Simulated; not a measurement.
# How fast states decay through NaBi3Te2Cl2O2

Aim: relax a made-up compound, NaBi3Te2Cl2O2, and see how good a tunnel barrier it would be. It is built by putting Te for part of the O in the NaBi3Cl2O4 structure of space group Amm2, with the volume rescaled by atomic radii. The parent structure comes from the Materials Project.

Main program and level: unnamed code; PBE DFT, plane waves, PAW files, in the first sound run; inputs show where later runs differ.

Report form: the programs' logs are mostly left out.

The structure was built from a prototype and need not be the compound's stable phase.

## (1) Starting point

Symmetry: C2, No. 5, monoclinic system. Conventional cell: a = 5.898 Å, b = 13.046 Å, c = 5.889 Å, α = 90.00°, β = 90.00°, γ = 90.00°. Na has 2 O at 2.52 Å and 2 Te at 2.52 Å and 2 Cl at 3.50 Å nearest. Nearest to Bi lie 2 Te at 2.38 Å and 2 O at 2.38 Å. Nearest to Bi lie 2 O at 2.39 Å and 2 Te at 2.39 Å. Bi has 2 Te at 2.39 Å and 2 O at 2.39 Å nearest. Nearest to Cl lie 2 Na at 3.50 Å and 2 Bi at 3.55 Å. Nearest to Cl lie 2 Na at 3.56 Å and 6 Bi at 3.57 to 3.61 Å. It derives from NaBi3Cl2O4. Te for part of the O in the NaBi3Cl2O4 structure of space group Amm2. Farther neighbours and most contacts between anions are not listed.

## (2) Relaxing the new crystal

The substituted atoms don't fit the parent's cell, so cell and atoms relax together. A small smearing keeps the run stable in case the gap closes on the way.

File input.yaml:

```yaml
crystal:
  lattice:
    - [5.8891361457, 0.0, 0.0]
    - [0.0, 2.9490925948, 6.5229410384]
    - [0.0, -2.9490925948, 6.5229410384]
  atoms:
    - { symbol: Na, position: [0.5, 0.64981222, 0.64981222] }
    - { symbol: Bi, position: [0.0, 0.1565935, 0.1565935] }
    - { symbol: Bi, position: [0.0, 0.84156353, 0.84156353] }
    - { symbol: Bi, position: [0.5, 0.34267346, 0.34267346] }
    - { symbol: Cl, position: [0.0, 0.5054101, 0.5054101] }
    - { symbol: Cl, position: [0.5, 0.99639256, 0.99639256] }
    - { symbol: O, position: [0.24335166, 0.49454589, 0.00923093] }
    - { symbol: O, position: [0.75664834, 0.00923093, 0.49454589] }
    - { symbol: Te, position: [0.24335166, 0.00923093, 0.49454589] }
    - { symbol: Te, position: [0.75664834, 0.49454589, 0.00923093] }
kpoints:
  mp_grid: { grid: [4, 4, 4] }
scf:
  occupations: { method: gaussian, width: 0.03 }
hamiltonian:
  xc: pbe
output:
  forces: true
  stress: true
relax:
  f_tol: 0.02
  max_steps: 60
  cell: {}
```

The run is started by

```sh
$ dft run input.yaml --threads 2 --pin off --max-ram 4096MiB --backend cpu --events-out ev --progress --plain --runs-dir out
```

Wall time 11 min (2 threads of Arm Neoverse V1, shared host); peak memory 0.87 GiB; 22 min of CPU time.

The steps of the relaxation (22 of 33):

| step | energy less that of the first step (eV) | largest force component (eV/Å) | pressure (GPa) | volume (Å³) |
| --- | --- | --- | --- | --- |
| 1 | 0.0000 | 9.7335 | 33.61 | 226.58 |
| 3 | -9.1211 | 1.9417 | 5.13 | 258.42 |
| 4 | -9.9526 | 1.5575 | 1.78 | 266.56 |
| 6 | -11.3362 | 1.2624 | -0.63 | 273.81 |
| 7 | -12.0882 | 1.2991 | -0.59 | 276.27 |
| 9 | -12.7419 | 0.4656 | -0.57 | 287.19 |
| 10 | -12.8025 | 0.2916 | -0.21 | 284.50 |
| 12 | -12.8227 | 0.0683 | -0.09 | 284.36 |
| 13 | -12.8255 | 0.0415 | -0.05 | 283.97 |
| 15 | -12.8268 | 0.0151 | -0.01 | 284.80 |
| 16 | -12.8272 | 0.0114 | 0.02 | 284.81 |
| 18 | -13.0258 | 0.0733 | 0.37 | 293.47 |
| 19 | -13.0384 | 0.0858 | 0.03 | 304.19 |
| 21 | -13.0388 | 0.0745 | -0.06 | 308.02 |
| 22 | -13.0404 | 0.0088 | -0.03 | 308.43 |
| 24 | -13.0413 | 0.0188 | -0.02 | 308.90 |
| 25 | -13.0415 | 0.0104 | 0.00 | 308.95 |
| 27 | -13.0750 | 0.0309 | 0.06 | 310.63 |
| 28 | -13.0752 | 0.0178 | 0.04 | 312.53 |
| 30 | -13.0726 | 0.0781 | -0.03 | 315.84 |
| 31 | -13.0740 | 0.0206 | -0.01 | 315.51 |
| 33* | -13.0796 | 0.0015 | 0.00 | 315.23 |

Relaxation steps marked * repeat the geometry before them on a plane-wave basis chosen anew for their cell, so energy and pressure can jump there. Other such steps can lie between the rows shown. Relaxation step 30 was tried and not accepted.

Forces are held to the 2 operations that the run works with; a distortion that breaks them can't arise in this run.

| cell as run | before | after | change |
| --- | --- | --- | --- |
| a (Å) | 5.889 | 6.123 | +4.0 % |
| b (Å) | 7.159 | 8.731 | +22.0 % |
| c (Å) | 7.159 | 8.731 | +22.0 % |
| α (°) | 48.66 | 42.58 | -12.5 % |
| β (°) | 90.00 | 88.73 | -1.4 % |
| γ (°) | 90.00 | 91.27 | +1.4 % |
| volume (Å³/atom) | 22.66 | 31.52 | +39.1 % |

The atoms that moved most (Å, as changes of fractional coordinates times the final cell):

| atom | dx | dy | dz | length |
| --- | --- | --- | --- | --- |
| Na1 | 0.000 | 0.000 | -1.704 | 1.704 |
| O8 | 0.432 | 0.385 | 0.819 | 1.002 |
| O7 | -0.432 | -0.385 | 0.819 | 1.002 |
| Te10 | -0.549 | 0.485 | -0.413 | 0.841 |
| Te9 | 0.549 | -0.485 | -0.413 | 0.841 |
| Bi2 | 0.000 | 0.000 | 0.826 | 0.826 |
| Cl5 | 0.000 | 0.000 | 0.790 | 0.790 |
| Cl6 | 0.000 | 0.000 | -0.720 | 0.720 |

The relaxed structure:

```cif
data_structure
_symmetry_space_group_name_H-M 'P 1'
_symmetry_Int_Tables_number 1
_cell_length_a 6.1230
_cell_length_b 8.7315
_cell_length_c 8.7315
_cell_angle_alpha 42.576
_cell_angle_beta 88.725
_cell_angle_gamma 91.275
_cell_volume 315.23
loop_
_atom_site_label
_atom_site_type_symbol
_atom_site_fract_x
_atom_site_fract_y
_atom_site_fract_z
_atom_site_occupancy
Na1 Na 0.50000 0.54506 0.54506 1
Bi2 Bi 0.00000 0.20738 0.20738 1
Bi3 Bi 0.00000 0.84313 0.84313 1
Bi4 Bi 0.50000 0.34095 0.34095 1
Cl5 Cl 0.00000 0.55397 0.55397 1
Cl6 Cl 0.50000 0.95212 0.95212 1
O7 O 0.17085 0.48193 0.12249 1
O8 O 0.82915 0.12249 0.48193 1
Te9 Te 0.33078 0.91000 0.54298 1
Te10 Te 0.66922 0.54298 0.91000 1
```

Numbers from this step:

```yaml
free_energy: -55931.7750 eV
fermi_energy: 5.694 eV
pressure: 0.002104 GPa
```

The largest force component on a free atom ends at 0.0015 eV/Å.

## (3) The bulk crystal and its band edges

The energy window and the wavevectors of the next steps follow from the band edges, so these are searched first, off the mesh as well.

File input.yaml:

```yaml
crystal:
  lattice:
    - [6.1200243486, -0.1907919219, 0.0]
    - [-0.0955425431, 3.1685705603, 8.1357022728]
    - [0.0955425431, -3.1685705603, 8.1357022728]
  atoms:
    - { symbol: Na, position: [0.5, 0.5450585285, 0.5450585285] }
    - { symbol: Bi, position: [0.0, 0.2073753072, 0.2073753072] }
    - { symbol: Bi, position: [0.0, 0.843132369, 0.843132369] }
    - { symbol: Bi, position: [0.5, 0.3409472454, 0.3409472454] }
    - { symbol: Cl, position: [0.0, 0.5539740863, 0.5539740863] }
    - { symbol: Cl, position: [0.5, 0.9521222602, 0.9521222602] }
    - { symbol: O, position: [0.1708471564, 0.4819254943, 0.1224860061] }
    - { symbol: O, position: [0.8291528436, 0.1224860061, 0.4819254943] }
    - { symbol: Te, position: [0.3307813968, -0.0900022096, 0.5429799226] }
    - { symbol: Te, position: [0.6692186032, 0.5429799226, -0.0900022096] }
kpoints:
  mp_grid: { grid: [4, 4, 4] }
  band_path: { path: [VBM, CBM], npoints: 30 }
scf:
  occupations: { method: fixed }
hamiltonian:
  xc: pbe
output:
  eigenvalues: true
  write_potential: true
  write_density: true
  volumetric_format: npy
  elf: true
```

The job ended after 9.8 min (2 threads; peak memory 1.2 GiB).

This step gave:

```
free energy         : -55931.7752 eV
Fermi energy        : 5.612 eV
gap on the k-mesh   : 0.1582 eV
gap on path         : 0.1579 eV, by band count; negative where bands overlap
direct gap on path  : 1.111 eV
edge places on path : 0, 0.6174 1/A along the path
```

The electronic bands at the labelled points (eV, zero at the Fermi level (highest filled level under fixed occupations); v1 is the highest filled band, c1 the lowest empty one):

| point | v4 | v3 | v2 | v1 | c1 | c2 | c3 | c4 |
| --- | --- | --- | --- | --- | --- | --- | --- | --- |
| VBM | -2.10 | -1.85 | -1.80 | 0.00 | 1.11 | 1.24 | 1.30 | 1.59 |
| halfway | -2.04 | -1.86 | -1.71 | -0.85 | 0.69 | 1.17 | 1.35 | 1.64 |
| CBM | -2.01 | -2.00 | -1.61 | -1.50 | 0.16 | 0.68 | 1.66 | 1.97 |

Electrostatic potential energy in the ac plane of the cell as run, not the conventional one, at fractional y = 0.543, with atoms of Na and Cl and Te within 0.2 Å of it. With pseudopotentials it is smooth inside the atoms' cores, unlike the true potential.

Ten even steps from '0' (-35 eV) to '9' (11 eV), each cell a mean:
```
99999999757985689
99999999659996589
99999999759996589
99999999856875789
99999999876557899
99999999988888999
99999999999999999
88999998888999998
25899987668899963
01699873016899830
00599871003899820
02799872005899850
67999987557899986
99999988888999999
99999999889999999
99999999999999999
99999998888999999
99999988888899999
99999988778899999
99999988778899999
98657998878899999
97104999888889999
97215999887778899
99768999875446899
```
Columns run along a (6.1 Å; values clipped at the 3rd and 97th percentile), rows up along c (8.7 Å). Atoms in or near the plane, at fractional coordinates: Na at (0.50, 0.55), Cl at (0.00, 0.55), Te at (0.67, 0.91).

Valence density in the ac plane of the cell as run, not the conventional one, at fractional y = 0.543, with atoms of Na and Cl and Te within 0.2 Å of it. It is the smooth field of the valence electrons, not physical close to the nuclei.

Ten steps, logarithmic in the rise over the least value, from '0' (0 e/Å³) to '9' (17 e/Å³), each cell a mean:
```
01121001236774211
00000001258986311
00000001248986310
00000001235764210
00000000123332100
00000000011211000
11000000000000011
32100000000000123
44210002331001234
45320016873001344
25420027995101344
54310016984001245
43210002431000123
21100000000000011
00000000000000000
00000000000000000
00000000110000000
00000001111000000
00000001221000000
01222111221100000
13453211111100000
24665211111110000
24665210122221101
12443101123432111
```
Columns run along a (6.1 Å), rows up along c (8.7 Å). Atoms in or near the plane, at fractional coordinates: Na at (0.50, 0.55), Cl at (0.00, 0.55), Te at (0.67, 0.91).

ELF in the ac plane of the cell as run, not the conventional one, at fractional y = 0.543, with atoms of Na and Cl and Te within 0.2 Å of it. It is the smooth field of the valence electrons, not physical close to the nuclei.

Values, 13 rows by 16 columns, each cell a mean:
```
0.09 0.18 0.36 0.41 0.27 0.08 0.15 0.50 0.54 0.32 0.10 0.11 0.31 0.52 0.54 0.23
0.06 0.03 0.03 0.03 0.03 0.04 0.22 0.58 0.59 0.35 0.11 0.11 0.32 0.54 0.58 0.27
0.05 0.04 0.02 0.02 0.03 0.04 0.12 0.42 0.68 0.68 0.61 0.58 0.58 0.49 0.26 0.09
0.53 0.48 0.30 0.12 0.04 0.03 0.03 0.09 0.23 0.40 0.48 0.39 0.22 0.15 0.28 0.45
0.84 0.84 0.76 0.53 0.16 0.02 0.10 0.27 0.30 0.17 0.04 0.06 0.28 0.61 0.81 0.84
0.44 0.78 0.85 0.73 0.24 0.06 0.46 0.49 0.40 0.56 0.22 0.06 0.52 0.82 0.85 0.61
0.81 0.85 0.82 0.65 0.21 0.03 0.29 0.50 0.50 0.46 0.14 0.05 0.43 0.74 0.84 0.84
0.69 0.63 0.49 0.26 0.07 0.02 0.03 0.06 0.07 0.05 0.02 0.02 0.12 0.36 0.56 0.67
0.11 0.08 0.04 0.01 0.02 0.08 0.23 0.36 0.41 0.39 0.26 0.09 0.02 0.02 0.07 0.11
0.03 0.07 0.10 0.08 0.05 0.12 0.31 0.46 0.51 0.52 0.44 0.22 0.05 0.01 0.01 0.01
0.24 0.51 0.63 0.58 0.37 0.16 0.19 0.33 0.39 0.40 0.35 0.20 0.07 0.03 0.03 0.06
0.43 0.77 0.79 0.78 0.76 0.43 0.13 0.19 0.32 0.42 0.44 0.37 0.26 0.15 0.08 0.11
0.26 0.63 0.78 0.82 0.77 0.40 0.10 0.28 0.55 0.58 0.51 0.47 0.48 0.46 0.26 0.11
```
Columns run along a (6.1 Å), rows up along c (8.7 Å). Atoms in or near the plane, at fractional coordinates: Na at (0.50, 0.55), Cl at (0.00, 0.55), Te at (0.67, 0.91).

The searched edges give 0.158 eV, as on the mesh.

## (4) Decaying states in the gap, plane (001)

This step: PBE DFT, plane waves, PAW files; complex bands by layer matching along the plane's normal.

The same crystal is laid in a cell whose first two vectors span the (001) plane (indices of the standard conventional cell, whose axes can be ordered otherwise than in the bulk input). At fixed energy and wavevector in the plane the solver finds all kz, real and complex. A few wavevectors are listed, (0, 0) and (-0.5, 0) in units of the plane's reciprocal vectors; the slowest state needn't be among them.

File input.yaml:

```yaml
crystal:
  lattice:
    - [8.731472914, 0.0, 0.0]
    - [2.301780667, 5.907425569, 0.0]
    - [0.136203865, 0.349561627, 6.11149366]
  atoms:
    - { symbol: Na, position: [0.090117057, 0.4549414715, 0.5] }
    - { symbol: Bi, position: [0.4147506144, 0.7926246928, 0.0] }
    - { symbol: Bi, position: [0.686264738, 0.156867631, 0.0] }
    - { symbol: Bi, position: [0.6818944908, 0.6590527546, 0.5] }
    - { symbol: Cl, position: [0.1079481726, 0.4460259137, 0.0] }
    - { symbol: Cl, position: [0.9042445204, 0.0478777398, 0.5] }
    - { symbol: O, position: [0.6044115004, 0.8775139939, 0.8291528436] }
    - { symbol: O, position: [0.6044115004, 0.5180745057, 0.1708471564] }
    - { symbol: Te, position: [0.452977713, 0.4570200774, 0.6692186032] }
    - { symbol: Te, position: [0.452977713, 0.0900022096, 0.3307813968] }
kpoints:
  mp_grid: { grid: [4, 4, 4] }
scf:
  occupations: { method: fixed }
hamiltonian:
  xc: pbe
output:
  eigenvalues: true
  transmission:
    leads: [[0, 0]]
    kpoints: [[0.0, 0.0], [-0.5, 0.0]]
    e_range: [-1.0, 1.16]
    de: 0.05
```

Run time: 4.9 min. Hardware: 2 threads; peak memory 1.9 GiB; 8.7 min of CPU time.

Numbers from this step:

| Item | Value |
| --- | --- |
| free energy | -55931.7751 eV |
| level to which the leads are filled | 0.07910 eV from the Fermi level |
| decay constant at the filling level, zone centre | 0.07855 Å⁻¹ |
| decay constant at the filling level, slowest listed point | 0.0782 Å⁻¹ |

K parallel (0, 0); values up to 1.5 1/Å, a degenerate pair printed once or twice; energies at which all values exceed this have no row. Im kz of the slowest decaying states against energy, zero at the highest filled level on the SCF mesh:

| energy (eV) | decay 1 (Å⁻¹) | decay 2 (Å⁻¹) | decay 3 (Å⁻¹) | decay 4 (Å⁻¹) |
| --- | --- | --- | --- | --- |
| -1.000 | 0.292 | 0.343 | 0.537 | 0.709 |
| -0.900 | 0.300 | 0.350 | 0.536 | 0.723 |
| -0.850 | 0.304 | 0.352 | 0.536 | 0.720 |
| -0.750 | 0.309 | 0.355 | 0.535 | 0.709 |
| -0.650 | 0.312 | 0.356 | 0.533 | 0.696 |
| -0.550 | 0.313 | 0.355 | 0.532 | 0.683 |
| -0.500 | 0.313 | 0.354 | 0.531 | 0.677 |
| -0.400 | 0.310 | 0.350 | 0.530 | 0.665 |
| -0.300 | 0.295 | 0.313 | 0.345 | 0.530 |
| -0.250 | 0.29 | 0.310 | 0.342 | 0.530 |
| -0.150 | 0.289 | 0.335 | 0.532 | 0.637 |
| -0.050 | 0.274 | 0.326 | 0.534 | 0.628 |
| 0.000 | 0.0319 | 0.265 | 0.322 | 0.536 |
| 0.050 | 0.0607 | 0.255 | 0.317 | 0.537 |
| 0.100 | 0.0785 | 0.244 | 0.311 | 0.539 |
| 0.200 | 0.103 | 0.218 | 0.299 | 0.542 |
| 0.300 | 0.119 | 0.187 | 0.285 | 0.544 |
| 0.400 | 0.130 | 0.146 | 0.270 | 0.546 |
| 0.450 | 0.118 | 0.133 | 0.262 | 0.547 |
| 0.550 | 0.0271 | 0.133 | 0.244 | 0.548 |
| 0.650 | 0.0337 | 0.122 | 0.225 | 0.547 |
| 0.700 | 0.106 | 0.215 | 0.547 | 0.593 |
| 0.800 | 0.197 | 0.545 | 0.590 | 0.737 |
| 0.900 | 0.0682 | 0.185 | 0.544 | 0.587 |
| 1.000 | 0.0669 | 0.174 | 0.541 | 0.584 |
| 1.050 | 0.0520 | 0.167 | 0.540 | 0.582 |
| 1.150 | 0.151 | 0.538 | 0.578 | 0.698 |

K parallel (0, 0). The Re kz of states that move upwards by energy, zero at the highest filled level on the SCF mesh:

| energy (eV) | channel 1 (Å⁻¹) | channel 2 (Å⁻¹) | channel 3 (Å⁻¹) |
| --- | --- | --- | --- |
| -1.000 | 0.204 | - | - |
| -0.900 | 0.230 | - | - |
| -0.800 | 0.255 | - | - |
| -0.700 | 0.279 | - | - |
| -0.600 | 0.303 | - | - |
| -0.500 | 0.327 | - | - |
| -0.400 | 0.352 | - | - |
| -0.300 | 0.378 | - | - |
| -0.200 | 0.408 | - | - |
| -0.100 | 0.445 | - | - |
| 0.000 | - | - | - |
| 0.150 | - | - | - |
| 0.250 | - | - | - |
| 0.350 | - | - | - |
| 0.450 | - | - | - |
| 0.550 | 0.125 | - | - |
| 0.650 | 0.223 | - | - |
| 0.750 | 0.0635 | 0.289 | - |
| 0.850 | 0.105 | - | - |
| 0.950 | 0.138 | - | - |
| 1.050 | 0.169 | - | - |
| 1.150 | -0.274 | 0.203 | 0.398 |

K parallel (-0.5, 0); values up to 1.5 1/Å, a degenerate pair printed once or twice; energies at which all values exceed this have no row. Table of Im kz of the slowest decaying states by energy, zero at the highest filled level on the SCF mesh:

| energy (eV) | decay 1 (Å⁻¹) | decay 2 (Å⁻¹) | decay 3 (Å⁻¹) | decay 4 (Å⁻¹) |
| --- | --- | --- | --- | --- |
| -1.000 | 0.252 | 0.344 | 0.507 | 0.510 |
| -0.900 | 0.256 | 0.351 | 0.521 | 0.534 |
| -0.850 | 0.245 | 0.270 | 0.354 | 0.524 |
| -0.750 | 0.233 | 0.284 | 0.359 | 0.521 |
| -0.650 | 0.224 | 0.290 | 0.362 | 0.508 |
| -0.550 | 0.216 | 0.292 | 0.363 | 0.490 |
| -0.500 | 0.211 | 0.291 | 0.364 | 0.481 |
| -0.400 | 0.200 | 0.287 | 0.363 | 0.462 |
| -0.300 | 0.188 | 0.280 | 0.362 | 0.445 |
| -0.250 | 0.181 | 0.276 | 0.360 | 0.436 |
| -0.150 | 0.163 | 0.264 | 0.357 | 0.419 |
| -0.050 | 0.139 | 0.249 | 0.352 | 0.402 |
| 0.000 | 0.0461 | 0.124 | 0.240 | 0.350 |
| 0.050 | 0.0715 | 0.105 | 0.231 | 0.347 |
| 0.100 | 0.0782 | 0.0896 | 0.222 | 0.345 |
| 0.200 | 0.117 | 0.201 | 0.343 | 0.348 |
| 0.300 | 0.137 | 0.178 | 0.330 | 0.577 |
| 0.400 | 0.153 | 0.155 | 0.314 | 0.568 |
| 0.450 | 0.139 | 0.162 | 0.305 | 0.564 |
| 0.550 | 0.105 | 0.177 | 0.284 | 0.554 |
| 0.650 | 0.0496 | 0.192 | 0.260 | 0.545 |
| 0.700 | 0.198 | 0.247 | 0.540 | 0.650 |
| 0.800 | 0.193 | 0.226 | 0.530 | 0.648 |
| 0.900 | 0.157 | 0.213 | 0.519 | 0.645 |
| 1.000 | 0.0799 | 0.201 | 0.508 | 0.638 |
| 1.050 | 0.195 | 0.502 | 0.632 | 0.792 |
| 1.150 | 0.181 | 0.490 | 0.618 | 0.803 |

K parallel (-0.5, 0). The Re kz of states that move upwards by energy, zero at the highest filled level on the SCF mesh:

| energy (eV) | channel 1 (Å⁻¹) | channel 2 (Å⁻¹) | channel 3 (Å⁻¹) |
| --- | --- | --- | --- |
| -1.000 | 0.217 | - | - |
| -0.900 | 0.240 | - | - |
| -0.800 | 0.262 | - | - |
| -0.700 | 0.284 | - | - |
| -0.600 | 0.306 | - | - |
| -0.500 | 0.329 | - | - |
| -0.400 | 0.353 | - | - |
| -0.300 | 0.379 | - | - |
| -0.200 | 0.410 | - | - |
| -0.100 | 0.449 | - | - |
| 0.000 | - | - | - |
| 0.150 | - | - | - |
| 0.250 | 0.104 | - | - |
| 0.350 | 0.156 | - | - |
| 0.450 | 0.198 | - | - |
| 0.550 | 0.236 | - | - |
| 0.650 | 0.271 | - | - |
| 0.750 | 0.0791 | 0.304 | - |
| 0.850 | 0.124 | 0.335 | - |
| 0.950 | 0.158 | 0.367 | - |
| 1.050 | -0.438 | 0.188 | 0.410 |
| 1.150 | -0.364 | 0.217 | 0.416 |

At the listed wavevectors the last open channel is at -0.05 eV and the next at +0.20 eV on the grid. At +0.10 eV, the grid energy nearest the filling level (the middle of the gap on the SCF mesh), the slowest state at the listed wavevectors decays with κ = 0.0782 Å⁻¹, its amplitude falling by e over 13 Å. Through 1 nm of this crystal that state's transmission falls by exp(−2 × 0.0782 Å⁻¹ × 10 Å) = 0.21.

(Part 1 of 2 ends here.)

[Logs are printed without paths, hosts, clocks, repeated set-up lines and the standing remarks that a program may print on its own settings, such as how far it seeks lower states.]

[Hosts, paths, dates, database ids (printed as entryN), source tags and the programs' standing remarks are cut or masked in the printed files.]
